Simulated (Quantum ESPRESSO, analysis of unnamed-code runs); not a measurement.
## Sn_Li in LiF (Fm-3m): configuration coordinates (+2/+1) (Quantum ESPRESSO)

How strongly does a change of charge (+2/+1) at Sn_Li couple to the lattice of LiF (Fm-3m)? Model: a cell of 64 host atoms with 1 Li taken out and 1 Sn put in.

Program: Quantum ESPRESSO 7.5. Level of theory: Quantum ESPRESSO plane-wave DFT, PBE, GBRV 1.5 PBE potentials; two charge states of a defect supercell and the line between their minima. Results are calculated unless marked as measured.

Report form: the programs' logs are mostly left out.

## 1. Starting point

The cell holds 64 atoms: 31 Li, 32 F and 1 Sn. Its edges and angles: a = 8.130 Å, b = 8.130 Å, c = 8.130 Å, α = 90.0°, β = 90.0°, γ = 90.0°. It derives from LiF. Nearest the centre at fractional (0.500, 0.500, 0.500): Sn57 at 0.02 Å, F46 at 2.00 Å, F63 at 2.02 Å, F31 at 2.03 Å, F62 at 2.03 Å, F61 at 2.05 Å, F53 at 2.06 Å, Li34 at 2.85 Å. The cell carries charge +2.

The host's cell was relaxed beforehand at this level; the supercell's shortest repeat is 8.1 Å, and it is sampled at the zone centre.

## 2. Relaxation at charge +2

Each charge is relaxed from slightly displaced atoms, without symmetry and at a held total moment; a net charge is offset by a uniform background.

The input, pw.in:

```
&CONTROL
  calculation = 'relax'
  prefix = 'pwscf'
  outdir = './tmp'
  pseudo_dir = './pseudo'
  tprnfor = .true.
  disk_io = 'low'
  nstep = 90
  forc_conv_thr = 0.00047
  etot_conv_thr = 0.0001
/
&SYSTEM
  ibrav = 0
  A = 8.13043339
  nat = 64
  ntyp = 3
  ecutwfc = 45
  ecutrho = 360
  nbnd = 173
  occupations = 'smearing'
  smearing = 'fd'
  degauss = 0.00073499
  nspin = 2
  starting_magnetization(1) = 0.1667
  starting_magnetization(2) = 0.0714
  starting_magnetization(3) = 0.0357
  tot_magnetization = 1
  tot_charge = 2
  nosym = .true.
/
&ELECTRONS
  conv_thr = 6d-08
  electron_maxstep = 100
  mixing_beta = 0.3
/
&IONS
  ion_dynamics = 'bfgs'
/
ATOMIC_SPECIES
Li     6.9400 li_pbe_v1.4.uspp.F.UPF
F     18.9984 f_pbe_v1.4.uspp.F.UPF
Sn   118.7100 sn_pbe_v1.4.uspp.F.UPF
CELL_PARAMETERS alat
   0.9999999994    0.0000000000    0.0000000000
   0.0000000000    0.9999999994    0.0000000000
   0.0000000000    0.0000000000    0.9999999994
ATOMIC_POSITIONS alat
Li     0.0008002793   -0.0019964570   -0.0014690931
Li     0.0002645691    0.2494682823    0.2493648698
Li     0.2507628446   -0.0003578088    0.2498091167
Li     0.2491185558    0.2474276504    0.0004364017
F      0.0018355274    0.0011145369    0.2536496910
F      0.0033033663    0.2484740912    0.0014366268
F      0.2490850875    0.0005457525   -0.0020117959
F      0.2516031290    0.2492354575    0.2502222721
[... 52 atom lines left out ...]
F      0.5001782769    0.4996366030    0.7525193993
F      0.4979013208    0.7497452303    0.5024740401
F      0.7483782721    0.5012007728    0.5007256719
F      0.7504667464    0.7509064103    0.7469889794
K_POINTS gamma
```

On the command line:

```bash
> OMP_NUM_THREADS=1 mpirun -n 4 pw.x -in pw.in > pw.out
```

Wall time 8.4 min (4 MPI ranks of Arm Neoverse V1, shared host); peak memory 1.3 GiB; 34 min of CPU time.

Step by step:

| step | energy less that of the first step (eV) |
| --- | --- |
| 0 | 0.0000 |
| 1 | -0.8559 |
| 2 | -1.6819 |
| 3 | -2.2289 |
| 4 | -2.3056 |
| 5 | -2.3561 |
| 6 | -2.3948 |
| 7 | -2.4080 |
| 8 | -2.4147 |
| 9 | -2.4200 |
| 10 | -2.4235 |
| 11 | -2.4256 |
| 12 | -2.4270 |
| 13 | -2.4280 |
| 14 | -2.4283 |
| 15 | -2.4283 |

The atoms that moved most (Å):

| atom | dx | dy | dz | length |
| --- | --- | --- | --- | --- |
| Li34 | -0.015 | -0.159 | -0.172 | 0.235 |
| Li59 | 0.153 | 0.022 | 0.157 | 0.220 |
| Li44 | 0.140 | -0.165 | -0.019 | 0.217 |
| Li27 | -0.148 | -0.017 | 0.150 | 0.211 |
| Li28 | -0.142 | 0.152 | 0.006 | 0.208 |
| Li60 | 0.146 | 0.145 | 0.019 | 0.207 |
| Li19 | -0.143 | 0.011 | -0.144 | 0.203 |
| Li58 | 0.024 | 0.154 | 0.127 | 0.201 |

Levels next to the filling edge at the end (bands from 1, the run's own zero):

| spin | band | energy (eV) | filled by count |
| --- | --- | --- | --- |
| up | 161 | 1.196 | yes |
| up | 162 | 1.300 | yes |
| up | 163 | 1.300 | yes |
| up | 164 | 1.300 | yes |
| up | 165 | 4.557 | yes |
| up | 166 | 9.385 | no |
| up | 167 | 9.387 | no |
| up | 168 | 9.393 | no |
| up | 169 | 10.604 | no |
| up | 170 | 11.916 | no |
| down | 160 | 1.197 | yes |
| down | 161 | 1.197 | yes |
| down | 162 | 1.303 | yes |
| down | 163 | 1.304 | yes |
| down | 164 | 1.304 | yes |
| down | 165 | 5.043 | no |
| down | 166 | 9.736 | no |
| down | 167 | 9.739 | no |
| down | 168 | 9.743 | no |
| down | 169 | 10.625 | no |

From the first step to the last the energy fell by 2.428 eV, and the largest move was 0.23 Å (Li34).

## 3. Relaxation at charge +1

The state with one electron more starts from the ideal cell with other random displacements.

The input, pw.in:

```
&CONTROL
  calculation = 'relax'
  prefix = 'pwscf'
  outdir = './tmp'
  pseudo_dir = './pseudo'
  tprnfor = .true.
  disk_io = 'low'
  nstep = 90
  forc_conv_thr = 0.00047
  etot_conv_thr = 0.0001
/
&SYSTEM
  ibrav = 0
  A = 8.13043339
  nat = 64
  ntyp = 3
  ecutwfc = 45
  ecutrho = 360
  nbnd = 173
  occupations = 'smearing'
  smearing = 'fd'
  degauss = 0.00073499
  tot_charge = 1
  nosym = .true.
/
&ELECTRONS
  conv_thr = 6d-08
  electron_maxstep = 100
  mixing_beta = 0.5
/
&IONS
  ion_dynamics = 'bfgs'
/
ATOMIC_SPECIES
Li     6.9400 li_pbe_v1.4.uspp.F.UPF
F     18.9984 f_pbe_v1.4.uspp.F.UPF
Sn   118.7100 sn_pbe_v1.4.uspp.F.UPF
CELL_PARAMETERS alat
   0.9999999994    0.0000000000    0.0000000000
   0.0000000000    0.9999999994    0.0000000000
   0.0000000000    0.0000000000    0.9999999994
ATOMIC_POSITIONS alat
Li    -0.0038134666    0.0007427731   -0.0021225827
Li    -0.0006541521    0.2506606607    0.2492194566
[... 28 atom lines left out ...]
F      0.2506236934    0.4977614371    0.5007308390
[... 21 atom lines left out ...]
F      0.4956186659    0.4977459612    0.2519751382
[... 3 atom lines left out ...]
Sn     0.4998651264    0.4948775030    0.5003577340
[... 3 atom lines left out ...]
F      0.5019348504    0.5003194111    0.7474823475
F      0.5014563773    0.7522717776    0.4977077489
F      0.7480684037    0.5005360175    0.5008660781
F      0.7460839777    0.7492628177    0.7515490546
K_POINTS gamma
```

Run time: 4.3 min. Hardware: 4 MPI ranks; peak memory 1.2 GiB; 17 min of CPU time.

Relaxation path:

| step | energy less that of the first step (eV) |
| --- | --- |
| 0 | 0.0000 |
| 1 | -1.8854 |
| 2 | -3.0027 |
| 3 | -3.2798 |
| 4 | -3.4222 |
| 5 | -3.5525 |
| 6 | -3.6003 |
| 7 | -3.6138 |
| 8 | -3.6199 |
| 9 | -3.6253 |
| 10 | -3.6311 |
| 11 | -3.6337 |
| 12 | -3.6352 |
| 13 | -3.6366 |
| 14 | -3.6371 |
| 15 | -3.6373 |
| 16 | -3.6374 |

The atoms that moved most (Å):

| atom | dx | dy | dz | length |
| --- | --- | --- | --- | --- |
| F53 | 0.024 | 0.020 | -0.247 | 0.249 |
| F61 | -0.017 | 0.003 | 0.244 | 0.245 |
| F63 | 0.240 | -0.002 | 0.002 | 0.240 |
| F31 | -0.235 | 0.024 | 0.002 | 0.236 |
| F46 | -0.015 | -0.212 | 0.009 | 0.213 |
| F62 | -0.015 | 0.199 | 0.016 | 0.200 |
| Li34 | 0.019 | -0.141 | -0.137 | 0.197 |
| Li51 | 0.144 | 0.007 | -0.123 | 0.189 |

Levels next to the filling edge at the end (bands from 1, the run's own zero):

| spin | band | energy (eV) | filled by count |
| --- | --- | --- | --- |
| both | 161 | 1.110 | yes |
| both | 162 | 1.250 | yes |
| both | 163 | 1.250 | yes |
| both | 164 | 1.251 | yes |
| both | 165 | 4.272 | yes |
| both | 166 | 9.061 | no |
| both | 167 | 9.070 | no |
| both | 168 | 9.079 | no |
| both | 169 | 10.585 | no |
| both | 170 | 11.823 | no |

First to last step the energy falls by 3.637 eV; the largest move, 0.25 Å, is that of F53 and 1 other atom alike.

## 4. Single points along the line

The straight line between the two minima reduces the change of structure to one coordinate; points past both ends test how harmonic the wells are.

R(λ) = R₀ + λ (R₁ − R₀), centre of mass held: λ = 0 is the minimum of charge +1, λ = 1 that of charge +2. One of the runs, charge +2 at λ = 0:

The input, pw.in:

```
&CONTROL
  calculation = 'scf'
  prefix = 'pwscf'
  outdir = './tmp'
  pseudo_dir = './pseudo'
  tprnfor = .true.
  disk_io = 'low'
/
&SYSTEM
  ibrav = 0
  A = 8.13043339
  nat = 64
  ntyp = 3
  ecutwfc = 45
  ecutrho = 360
  nbnd = 173
  occupations = 'smearing'
  smearing = 'fd'
  degauss = 0.00073499
  nspin = 2
  starting_magnetization(1) = 0.1667
  starting_magnetization(2) = 0.0714
  starting_magnetization(3) = 0.0357
  tot_magnetization = 1
  tot_charge = 2
  nosym = .true.
/
&ELECTRONS
  conv_thr = 6d-08
  electron_maxstep = 100
  mixing_beta = 0.3
  startingpot = 'file'
  startingwfc = 'file'
/
ATOMIC_SPECIES
Li     6.9400 li_pbe_v1.4.uspp.F.UPF
F     18.9984 f_pbe_v1.4.uspp.F.UPF
Sn   118.7100 sn_pbe_v1.4.uspp.F.UPF
CELL_PARAMETERS alat
   0.9999999994    0.0000000000    0.0000000000
   0.0000000000    0.9999999994    0.0000000000
   0.0000000000    0.0000000000    0.9999999994
ATOMIC_POSITIONS alat
Li    -0.0006334080   -0.0003077518    0.0001887978
Li    -0.0003558129    0.2471690031    0.2473494215
[... 28 atom lines left out ...]
F      0.2217266030    0.5007703911    0.5009212861
[... 21 atom lines left out ...]
F      0.4985389073    0.5001745837    0.2215931147
[... 3 atom lines left out ...]
Sn     0.4995867875    0.4989229769    0.4995724042
[... 3 atom lines left out ...]
F      0.4998552989    0.5006694393    0.7775229709
F      0.4996025696    0.7767396237    0.4996192790
F      0.7776313409    0.5003429133    0.5011290895
F      0.7481758700    0.7482549879    0.7486283177
K_POINTS gamma
```

The job ended after 49 s (4 MPI ranks; peak memory 1.4 GiB; 3.3 min of CPU time).

Energies over each state's relaxed minimum (eV):

| λ | Q (amu½ Å) | charge +2 | charge +1 |
| --- | --- | --- | --- |
| -0.4 | -0.626 | 1.8504 | 0.1717 |
| 0 | 0.000 | 0.9673 | 0.0000 |
| 0.5 | 0.782 | 0.2496 | 0.2761 |
| 1 | 1.565 | 0.0000 | 1.1108 |
| 1.4 | 2.191 | 0.1760 | 2.1869 |

The 8 points took 5.3 min together.

## 5. Configuration-coordinate diagram

Each curve is fitted by a parabola E = ½ Ω² Q² through its minimum; S = relaxation energy / ħΩ.

ΔQ = 1.565 amu½ Å, ΔR = 0.375 Å, modal mass 17.4 amu.

| state | ħΩ (meV) | relaxation energy (eV) | S | largest miss (meV) |
| --- | --- | --- | --- | --- |
| charge +2 | 57.0 | 0.967 | 16.98 | 24.0 |
| charge +1 | 61.7 | 1.111 | 18.01 | 6.6 |

## 6. Outcome

```yaml
delta_q: 1.56 amu½ Å
relaxation_energy_of_charge_plus_2: 0.97 eV
relaxation_energy_of_charge_plus_1: 1.11 eV
huang_rhys_factor_of_charge_plus_1: 18.0
```

In words: The change of charge moves the atoms by ΔQ = 1.56 amu½ Å, and the cell's lattice takes up 0.97 eV (charge +2) and 1.11 eV (charge +1). From the minimum of charge +1 to that of charge +2 the largest moves are 0.12 to 0.14 Å, by 6 F atoms, 2.3 Å from the defect's centre. These are differences at fixed charge from uncorrected cell energies; ions beyond the cell can't answer, so in an ionic host they are too small. No level is placed here, since that needs the host's edges and a correction. The runs told in this session's steps took 18 min of wall time together, on 4 MPI ranks. Limits: one start from small random displacements, which can miss a deeper distorted minimum; one cell of 64 atoms at the zone centre, images 8.1 Å apart; that one point can miss the host's band edges, so a level near an edge may be bound by the sampling alone; PBE makes the gap too small and tends to spread out bound carriers.

[Logs are printed without paths, hosts, clocks, repeated set-up lines and the standing remarks that a program may print on its own settings, such as how far it seeks lower states.]

[Hosts, paths, dates, database ids (printed as entryN), source tags and the programs' standing remarks are cut or masked in the printed files.]
